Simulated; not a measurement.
# Minibands of CdS/CdSe superlattices, part 3 of 4

Wanted: band edges and complex bands along the stacking of CdS/CdSe. The crystals are CdS zinc blende(001) and CdSe zinc blende(001), on a common net of side 4.292 Å (+2.2 % and -2.1 % against typed lattice constants near PBE's). Layer spacings come from each crystal relaxed along the normal on that net, and the joins take bond lengths estimated from both crystals. The stacks are then relaxed. The first steps treat the bulk crystals alone. r2SCAN has lattice constants of its own, so the true strain differs.

r2SCAN DFT, plane waves, PAW files (the session's first sound run).

So far, gap on path (eV): step 3 (band edges, strain 0.0219, crystal CdS zinc blende(001)) 1.37; step 5 (band edges, strain -0.021, crystal CdSe zinc blende(001)) 1.02; step 7 (band edges of the superlattice, atomic layers of each crystal 2×6) 1.13.

### Step 8. Minibands and complex bands along the stacking, atomic layers of each crystal 2×6, gap between the searched band edges 1.12618 eV

This step: r2SCAN DFT, plane waves, PAW files; complex bands by layer matching along the plane's normal.

The whole cell is now the period, so open channels are minibands and Im kz is the decay through the stack.

input.yaml reads:

```yaml
crystal:
  lattice:
    - [4.292, 0.0, 0.0]
    - [0.0, 4.292, 0.0]
    - [0.0, 0.0, 12.1205407433]
  atoms:
    - { symbol: Cd, position: [0.0, 0.0, -0.0039084007] }
    - { symbol: S, position: [0.5, 0.0, 0.1118341602] }
    - { symbol: Cd, position: [0.5, 0.5, 0.2275231113] }
    - { symbol: Se, position: [0.0, 0.5, 0.355469967] }
    - { symbol: Cd, position: [0.0, 0.0, 0.483469016] }
    - { symbol: Se, position: [0.5, 0.0, 0.6118280579] }
    - { symbol: Cd, position: [0.5, 0.5, 0.7400548071] }
    - { symbol: Se, position: [0.0, 0.5, 0.8681864247] }
kpoints:
  mp_grid: { grid: [6, 6, 2] }
scf:
  occupations: { method: fixed }
  max_iter: 120
hamiltonian:
  xc: r2scan
output:
  eigenvalues: true
  transmission:
    leads: [[0, 0]]
    kpoints: [[0.0, 0.0], [0.5, 0.0]]
    e_range: [-1.5, 2.63]
    de: 0.06
```

On the command line:

```bash
$ dft run input.yaml --threads 4 --pin off --max-ram 10240MiB --backend cpu --events-out ev --progress --plain --runs-dir out
```

Numbers of over 12 decimals in the logs are rounded to 6 here.

Output:

```text
[...]
Crystal: 8 atoms, lattice volume = 223.276 Å³
Basis set: ecut = 500 eV, 5661 PW (Γ), exchange–correlation on 128×128×360 points (64 copies of the dense FFT grid, shifted against one another)
Bands: 81, of which v1, the nominal top of the filled ones, is band 67 counted from 1 (66 counted from 0)
Symmetry: 4 space group operations
[...]
k-points: 32 of 72
[...]
SCF iter   1: F=—  HF=-50419.049256 eV  |F-HF|=—  |Δ(HF+E_count)|=         —  Δρ=5.39e-3  dr2=4.05e-2  dr2_τ=6.08e-2  ethr=1.77e-3  ⟨swp⟩=4.9  Hψ=7757  notcnv=0  defer=365
[...]
SCF iter   8: F=-50419.085901 eV  HF=-50419.085901 eV  |F-HF|=2.00e-9  |Δ(HF+E_count)|=   3.40e-8  Δρ=1.70e-6  dr2=7.80e-9  dr2_τ=4.78e-10  ethr=7.46e-11  ⟨swp⟩=9.5  Hψ=10080  notcnv=0
SCF 1 converged in 8 iterations: F = -50419.085901 eV  dr2 = 7.80e-9
[...]
transmission: 17 of 34 steps passed
transmission: 34 of 34 steps passed
SCF converged after 8 iterations
Free energy (F): -50419.085901 eV
[...]
Internal energy: -50419.085901 eV  (E = F + TS)
E sigma→0 (E₀):  -50419.085901 eV
Fermi energy:    6.764623 eV
[...]
--- Band table (eV; the first three rows and the last of 32) ---
  k-point 0: bands = [... 63 lower, 5.8714, 6.7293, 6.7641, 6.7646, 7.8908, 10.3239, 10.4629, 10.4775, ... 10 higher]
  k-point 1: bands = [... 63 lower, 6.3435, 6.3439, 6.5334, 6.5340, 9.0772, 9.1175, 10.5386, 10.6221, ... 10 higher]
  k-point 2: bands = [... 63 lower, 5.8251, 5.9373, 6.4246, 6.6960, 8.9155, 10.4334, 10.5111, 10.7615, ... 10 higher]
  k-point 31: bands = [... 63 lower, 4.7792, 4.7802, 4.8298, 4.8439, 10.9599, 11.0041, 11.0350, 11.2319, ... 10 higher]
--- Transmission ---
  basis      : 193 plane waves across, 17 finite elements along
  points     : 2, as listed
  energies   : 69 from -1.500000 to 2.580000 eV about the Fermi level, 0.060000 eV apart; the leads are filled to 0.563090 eV, and channels, transmission and decay are at 0.540000 eV
  crystal 0  : S1Cd4Se3, at the sites [0, 0], period 12.1205 Å: whole cells are its period
    offset         : up to 0.0000 Å between an atom of the period and one for which it stands
    channels       : 0.000000e0 a spin
    conductance    : none, the energies end too early or step too widely for 300 K: set another output.transmission.e_range or a lower de, or, where they end at an eighth of basis.ecutwfc, a higher one
    slowest decay  : 0.0911 /Å at (0.0000, 0.0000)
```

It took 47 s on 4 threads of Arm Neoverse V2, shared host; peak memory 1.5 GiB.

This step gave:

```yaml
decay_constant_at_the_filling_level_zone_centre: 0.09109 Å⁻¹
decay_constant_at_the_filling_level_slowest_listed_point: 0.0911 Å⁻¹
```

Lower lead, k parallel (0, 0); values up to 1.487 1/Å, a degenerate pair printed once or twice; energies at which all values exceed this have no row. The Im kz of the slowest decaying states by energy, zero at the highest filled level on the SCF mesh:

```
energy (eV)  decay 1 (Å⁻¹)  decay 2 (Å⁻¹)  decay 3 (Å⁻¹)  decay 4 (Å⁻¹)
      -1.50         0.0503         0.0505           1.16           1.42
      -1.32           1.15           1.41           1.41              -
      -1.20           1.15           1.41           1.41              -
      -1.02          0.044         0.0440           1.14           1.40
      -0.84           1.12           1.39           1.39              -
      -0.66           1.11           1.38           1.38           1.48
      -0.54           1.09           1.37           1.37           1.47
      -0.36         0.0398         0.0398           1.07           1.36
      -0.18           1.05           1.35           1.35           1.47
      -0.06           1.02           1.05           1.34           1.34
       0.00        0.00284         0.0110         0.0318          0.987
       0.12         0.0628          0.151          0.152          0.949
       0.30         0.0831          0.232          0.232          0.905
       0.48         0.0907          0.285          0.285          0.868
       0.60         0.0906          0.312          0.312          0.845
       0.78         0.0828          0.347          0.347          0.812
       0.96         0.0631          0.374          0.375          0.780
       1.14          0.398          0.398          0.749          0.950
       1.26          0.411          0.411          0.729          0.932
       1.44          0.428          0.428          0.698          0.905
       1.62          0.443          0.443          0.668          0.876
       1.74          0.451          0.451          0.647          0.857
       1.92          0.462          0.462          0.614          0.827
       2.10          0.471          0.471          0.581          0.796
       2.28          0.478          0.478          0.546          0.764
       2.40          0.482          0.482          0.521          0.743
       2.58          0.482          0.486          0.486          0.709
```

Lower lead, k parallel (0, 0). Re kz of states that move upwards against energy, zero at the highest filled level on the SCF mesh:

```
energy (eV)  channel 1 (Å⁻¹)  channel 2 (Å⁻¹)  channel 3 (Å⁻¹)
      -1.50            0.187                -                -
      -1.38           -0.161           -0.161            0.210
      -1.26          -0.0956          -0.0954            0.232
      -1.14          -0.0292          -0.0288            0.256
      -1.08           -0.253                -                -
      -0.96           -0.230                -                -
      -0.84           -0.207           0.0470           0.0472
      -0.72           -0.184            0.101            0.101
      -0.60           -0.161            0.152            0.152
      -0.48           -0.137            0.207            0.207
      -0.42           -0.125                -                -
      -0.30          -0.0990                -                -
      -0.18           -0.204           -0.203          -0.0697
      -0.06           -0.112           -0.111          -0.0273
       0.00                -                -                -
       0.06                -                -                -
       0.18                -                -                -
       0.24                -                -                -
       0.36                -                -                -
       0.48                -                -                -
       0.60                -                -                -
       0.72                -                -                -
       0.84                -                -                -
       0.90                -                -                -
       1.02                -                -                -
       1.14           0.0198                -                -
       1.26           0.0643                -                -
       1.38           0.0923                -                -
       1.50            0.117                -                -
       1.56            0.128                -                -
       1.68            0.150                -                -
       1.80            0.171                -                -
       1.92            0.191                -                -
       2.04            0.211                -                -
       2.16            0.231                -                -
       2.22            0.241                -                -
       2.34                -                -                -
       2.46           -0.238                -                -
       2.58           -0.218                -                -
```

Lower lead, k parallel (0.5, 0); values up to 1.487 1/Å, a degenerate pair printed once or twice; energies at which all values exceed this have no row. The Im kz of the slowest decaying states by energy, zero at the highest filled level on the SCF mesh:

```csv
energy (eV),decay 1 (Å⁻¹),decay 2 (Å⁻¹),decay 3 (Å⁻¹),decay 4 (Å⁻¹)
-1.50,0.826,0.883,-,-
-1.32,0.00642,0.0065,0.729,0.830
-1.20,0.581,0.789,1.48,-
-1.02,0.651,0.712,-,-
-0.84,0.594,0.652,-,-
-0.66,0.0833,0.0968,0.242,0.515
-0.54,0.130,0.138,0.433,0.611
-0.36,0.173,0.179,0.600,0.708
-0.18,0.204,0.208,0.669,0.753
-0.06,0.220,0.223,0.698,0.772
0.00,0.227,0.229,0.710,0.780
0.12,0.239,0.240,0.729,0.792
0.30,0.254,0.254,0.75,0.806
0.48,0.264,0.265,0.764,0.816
0.60,0.269,0.270,0.771,0.820
0.78,0.274,0.277,0.779,0.824
0.96,0.276,0.280,0.784,0.826
1.14,0.276,0.281,0.786,0.826
1.26,0.274,0.280,0.787,0.825
1.44,0.269,0.277,0.786,0.823
1.62,0.262,0.272,0.784,0.819
1.74,0.255,0.266,0.782,0.816
1.92,0.243,0.256,0.778,0.811
2.10,0.226,0.242,0.772,0.805
2.28,0.205,0.224,0.766,0.797
2.40,0.188,0.209,0.761,0.792
2.58,0.154,0.181,0.753,0.783
```

At the listed wavevectors the last open channel is at -0.06 eV and the next at +1.14 eV on the grid. At +0.54 eV, the grid energy nearest the filling level (the middle of the gap on the SCF mesh), the slowest state at the listed wavevectors decays with κ = 0.0911 Å⁻¹, its amplitude falling by e over 11 Å.

### Step 9. Relaxation, stack CdS 6 / CdSe 2, atomic layers of each crystal 6×2

This step: r2SCAN DFT, plane waves, PAW files.

System of this step: CdS (6) / CdSe (2). The cell holds 8 atoms: 4 Cd, 3 S and 1 Se. Its edges and angles: a = 4.292 Å, b = 4.292 Å, c = 11.473 Å, α = 90.0°, β = 90.0°, γ = 90.0°. Regions: 0: CdS, 6 atoms (3 Cd and 3 S); 1: CdSe, 2 atoms (1 Cd and 1 Se). The structure's axis is c.

The stack is relaxed at a fixed cell, since the spacings at the joins were only estimated. The total length stays as laid.

input.yaml reads:

```yaml
crystal:
  lattice:
    - [4.292, 0.0, 0.0]
    - [0.0, 4.292, 0.0]
    - [0.0, 0.0, 11.472828179]
  atoms:
    - { symbol: Cd, position: [0.0, 0.0, 0.0] }
    - { symbol: S, position: [0.5, 0.0, 0.1215270931] }
    - { symbol: Cd, position: [0.5, 0.5, 0.2430541861] }
    - { symbol: S, position: [0.0, 0.5, 0.3645812792] }
    - { symbol: Cd, position: [0.0, 0.0, 0.4861083722] }
    - { symbol: S, position: [0.5, 0.0, 0.6076354653] }
    - { symbol: Cd, position: [0.5, 0.5, 0.7244335467] }
    - { symbol: Se, position: [0.0, 0.5, 0.8600746959] }
kpoints:
  mp_grid: { grid: [6, 6, 2] }
scf:
  occupations: { method: fixed }
  max_iter: 120
hamiltonian:
  xc: r2scan
output:
  eigenvalues: false
  forces: true
relax:
  f_tol: 0.02
  max_steps: 40
```

Output:

```text
[...]
Crystal: 8 atoms, lattice volume = 211.344 Å³
Basis set: ecut = 500 eV, 5369 PW (Γ), exchange–correlation on 128×128×360 points (64 copies of the dense FFT grid, shifted against one another)
Bands: 69, of which v1, the nominal top of the filled ones, is band 57 counted from 1 (56 counted from 0)
Symmetry: 4 space group operations
[...]
k-points: 32 of 72
[...]
SCF iter   1: F=—  HF=-41274.554311 eV  |F-HF|=—  |Δ(HF+E_count)|=         —  Δρ=5.74e-3  dr2=4.00e-2  dr2_τ=6.22e-2  ethr=1.77e-3  ⟨swp⟩=5.0  Hψ=6402  notcnv=0  defer=290
[...]
SCF iter   6: F=-41274.595901 eV  HF=-41274.595901 eV  |F-HF|=8.37e-10  |Δ(HF+E_count)|=   8.60e-6  Δρ=2.75e-5  dr2=1.60e-6  dr2_τ=6.31e-8  ethr=8.77e-9  ⟨swp⟩=4.0  Hψ=6669  notcnv=0
SCF 1 converged in 6 iterations: F = -41274.595901 eV  dr2 = 1.60e-6
[...]
relax step   1: F+E_penalty+E_count = -41274.59590109 eV  Δ(F+E_penalty+E_count) = +0.000e0 eV  max|allowed force component| = 2.676e-1 eV/Å  Δτ_max = 0.0000 Å  (6 SCF iters, dr2 threshold 1.00e-5 eV, accepted)
[...]
SCF iter   7: F=-41274.604691 eV  HF=-41274.604691 eV  |F-HF|=1.48e-7  |Δ(HF+E_count)|=   6.06e-7  Δρ=1.39e-5  dr2=3.84e-7  dr2_τ=1.86e-8  ethr=3.93e-9  ⟨swp⟩=4.0  Hψ=6685  notcnv=0
SCF 2 converged in 7 iterations: F = -41274.604691 eV  dr2 = 3.84e-7
[...]
relax step   2: F+E_penalty+E_count = -41274.60469135 eV  Δ(F+E_penalty+E_count) = -8.790e-3 eV  max|allowed force component| = 2.280e-1 eV/Å  Δτ_max = 0.0669 Å  (7 SCF iters, dr2 threshold 4.48e-6 eV, accepted)
SCF iter   1: F=—  HF=-41274.549695 eV  |F-HF|=—  |Δ(HF+E_count)|=         —  Δρ=1.94e-3  dr2=5.88e-3  dr2_τ=1.20e-1  ethr=5.50e-5  ⟨swp⟩=4.7  Hψ=5044  notcnv=0  defer=281
[...]
SCF iter   6: F=-41274.610406 eV  HF=-41274.610406 eV  |F-HF|=1.54e-7  |Δ(HF+E_count)|=   2.73e-7  Δρ=1.79e-5  dr2=8.33e-7  dr2_τ=7.92e-9  ethr=2.85e-9  ⟨swp⟩=4.0  Hψ=6340  notcnv=0
SCF 3 converged in 6 iterations: F = -41274.610406 eV  dr2 = 8.33e-7
relax step   3: F+E_penalty+E_count = -41274.61040550 eV  Δ(F+E_penalty+E_count) = -5.714e-3 eV  max|allowed force component| = 2.570e-2 eV/Å  Δτ_max = 0.0262 Å  (6 SCF iters, dr2 threshold 3.25e-6 eV, accepted)
SCF iter   1: F=—  HF=-41274.609572 eV  |F-HF|=—  |Δ(HF+E_count)|=         —  Δρ=2.05e-4  dr2=6.81e-5  dr2_τ=1.56e-3  ethr=5.47e-7  ⟨swp⟩=3.4  Hψ=4720  notcnv=0  defer=286
[...]
SCF iter   5: F=-41274.610486 eV  HF=-41274.610486 eV  |F-HF|=1.71e-8  |Δ(HF+E_count)|=   7.85e-8  Δρ=3.71e-6  dr2=3.72e-8  dr2_τ=6.75e-10  ethr=8.77e-11  ⟨swp⟩=4.0  Hψ=7083  notcnv=0
SCF 4 converged in 5 iterations: F = -41274.610486 eV  dr2 = 3.72e-8
relax step   4: F+E_penalty+E_count = -41274.61048626 eV  Δ(F+E_penalty+E_count) = -8.076e-5 eV  max|allowed force component| = 5.769e-3 eV/Å  Δτ_max = 0.0031 Å  (5 SCF iters, accepted)
[...]
SCF iter   2: F=-41274.610486 eV  HF=-41274.610486 eV  |F-HF|=1.40e-9  |Δ(HF+E_count)|=   7.32e-9  Δρ=2.15e-6  dr2=1.52e-8  dr2_τ=4.71e-10  ethr=3.26e-11  ⟨swp⟩=3.0  Hψ=5731  notcnv=0
SCF 5 converged in 2 iterations: F = -41274.610486 eV  dr2 = 1.52e-8
SCF converged after 2 iterations
Free energy (F): -41274.610486 eV
[...]
Internal energy: -41274.610486 eV  (E = F + TS)
E sigma→0 (E₀):  -41274.610486 eV
Fermi energy:    6.450513 eV
[...]
--- Forces (eV/Å), atoms counted from 1 ---
  atom   1  Cd     0.00000000     0.00000000    -0.00099576
  atom   2  S      0.00000000     0.00000000    -0.00240292
  atom   3  Cd     0.00000000     0.00000000     0.00477280
  atom   4  S      0.00000000     0.00000000    -0.00577359
  atom   5  Cd     0.00000000     0.00000000     0.00389647
  atom   6  S      0.00000000     0.00000000     0.00092217
  atom   7  Cd     0.00000000     0.00000000    -0.00103210
  atom   8  Se     0.00000000     0.00000000     0.00055419
  max |Σ_I F_I| component: 5.87e-5 eV/Å
--- Relaxed structure (4 steps of the walk, 4 accepted, 0 SCFs on fresh bases) ---
  F+E_penalty+E_count = -41274.61048626 eV   max|allowed force component| = 5.769e-3 eV/Å
  atoms:
    - { symbol: Cd, position: [0.0, 0.0, -0.00161998] }
    - { symbol: S, position: [0.5, 0.0, 0.120445] }
    - { symbol: Cd, position: [0.5, 0.5, 0.242010] }
    - { symbol: S, position: [0.0, 0.5, 0.363467] }
    - { symbol: Cd, position: [0.0, 0.0, 0.484757] }
    - { symbol: S, position: [0.5, 0.0, 0.606426] }
    - { symbol: Cd, position: [0.5, 0.5, 0.728490] }
    - { symbol: Se, position: [0.0, 0.5, 0.863441] }
[...]
```

Run time: 57 s. Hardware: 4 threads; peak memory 1.1 GiB.

Relaxation path:

```csv
step,energy less that of the first step (eV),largest force component (eV/Å)
1,0.0000,0.2676
2,-0.0088,0.2280
3,-0.0145,0.0257
4,-0.0146,0.0058
```

Forces are held to the 4 operations that the run works with; a distortion that breaks them can't arise in this run.

The atoms that moved most (Å):

```csv
atom,dx,dy,dz,length
Cd7,0.000,0.000,0.047,0.047
Se8,0.000,0.000,0.039,0.039
Cd1,0.000,0.000,-0.019,0.019
Cd5,0.000,0.000,-0.016,0.016
S6,0.000,0.000,-0.014,0.014
S4,0.000,0.000,-0.013,0.013
S2,0.000,0.000,-0.012,0.012
Cd3,0.000,0.000,-0.012,0.012
```

Numbers from this step:

| Item | Value |
| --- | --- |
| free energy | -41274.6105 eV |
| Fermi energy | 6.451 eV |

The largest force component on a free atom ends at 0.0058 eV/Å.

### Step 10. Band edges of the superlattice, atomic layers of each crystal 6×2

Another period, with its own band edges.

input.yaml reads:

```yaml
crystal:
  lattice:
    - [4.292, 0.0, 0.0]
    - [0.0, 4.292, 0.0]
    - [0.0, 0.0, 11.472828179]
  atoms:
    - { symbol: Cd, position: [0.0, 0.0, -0.0016199771] }
    - { symbol: S, position: [0.5, 0.0, 0.1204453465] }
    - { symbol: Cd, position: [0.5, 0.5, 0.2420095271] }
    - { symbol: S, position: [0.0, 0.5, 0.3634667621] }
    - { symbol: Cd, position: [0.0, 0.0, 0.4847569008] }
    - { symbol: S, position: [0.5, 0.0, 0.6064257435] }
    - { symbol: Cd, position: [0.5, 0.5, 0.7284896939] }
    - { symbol: Se, position: [0.0, 0.5, 0.8634406417] }
kpoints:
  mp_grid: { grid: [6, 6, 2] }
  band_path: { path: [VBM, CBM], npoints: 24 }
scf:
  occupations: { method: fixed }
  max_iter: 120
hamiltonian:
  xc: r2scan
output:
  eigenvalues: true
  write_potential: true
  write_density: true
  volumetric_format: npy
```

Output:

```text
[...]
Crystal: 8 atoms, lattice volume = 211.344 Å³
Basis set: ecut = 500 eV, 5369 PW (Γ), exchange–correlation on 128×128×360 points (64 copies of the dense FFT grid, shifted against one another)
Bands: 69, of which v1, the nominal top of the filled ones, is band 57 counted from 1 (56 counted from 0)
Symmetry: 4 space group operations
[...]
k-points: 32 of 72
[...]
SCF iter   1: F=—  HF=-41274.568972 eV  |F-HF|=—  |Δ(HF+E_count)|=         —  Δρ=5.72e-3  dr2=3.91e-2  dr2_τ=6.21e-2  ethr=1.77e-3  ⟨swp⟩=5.0  Hψ=6678  notcnv=0  defer=292
[...]
SCF iter   8: F=-41274.610486 eV  HF=-41274.610486 eV  |F-HF|=2.35e-9  |Δ(HF+E_count)|=   9.07e-8  Δρ=1.61e-6  dr2=5.26e-9  dr2_τ=5.39e-10  ethr=8.77e-11  ⟨swp⟩=10.5  Hψ=8540  notcnv=0
SCF 1 converged in 8 iterations: F = -41274.610486 eV  dr2 = 5.26e-9
[...]
SCF converged after 8 iterations
Free energy (F): -41274.610486 eV
[...]
Internal energy: -41274.610486 eV  (E = F + TS)
E sigma→0 (E₀):  -41274.610486 eV
Fermi energy:    6.450501 eV
[...]
--- Band table (eV; the first three rows and the last of 32) ---
  k-point 0: bands = [... 53 lower, 5.4188, 6.3501, 6.3505, 6.4505, 7.7414, 10.0520, 10.2811, 10.2915, ... 8 higher]
  k-point 1: bands = [... 53 lower, 5.8672, 5.8677, 6.1517, 6.1519, 8.8862, 8.9483, 10.3027, 10.3922, ... 8 higher]
  k-point 2: bands = [... 53 lower, 5.4732, 5.5635, 6.1496, 6.2776, 8.6828, 10.2373, 10.2841, 10.4561, ... 8 higher]
  k-point 31: bands = [... 53 lower, 4.4523, 4.5236, 4.5249, 4.5830, 10.8143, 11.0388, 11.0599, 11.0734, ... 8 higher]
```

Run time: 95 s. Hardware: 4 threads; peak memory 1.3 GiB; 6.3 min of CPU time.

This step gave:

```yaml
gap_on_the_k_mesh: 1.291 eV
gap_on_path: 1.291 eV, by band count; negative where bands overlap
```

Levels at VBM (eV): -7.91, -7.91, -7.88, -7.88, -7.86, -7.86, -7.82, -7.73, -7.73, -7.61, -7.61, -7.58, -7.57, -7.56, -7.56, -7.52, -7.12, -3.72, -2.27, -2.24, -2.07, -2.07, -1.29, -1.29, -1.03, -1.03, -0.10, -0.10, 0.00, 1.29, 3.60, 3.83, 3.84, 4.13, 4.80, 4.90, 6.86, 6.86, 6.86.

The searched edges give 1.29 eV, as on the mesh.

Between step 7 and this run (CdS (6) / CdSe (2) and atomic layers of each crystal 6×2) the value for the gap on path moves from 1.13 eV to 1.29 eV.

(Continued in part 4 of 4.)

[Logs are printed without paths, hosts, clocks, repeated set-up lines and the standing remarks that a program may print on its own settings, such as how far it seeks lower states.]

[Hosts, paths, dates, database ids (printed as entryN), source tags and the programs' standing remarks are cut or masked in the printed files.]
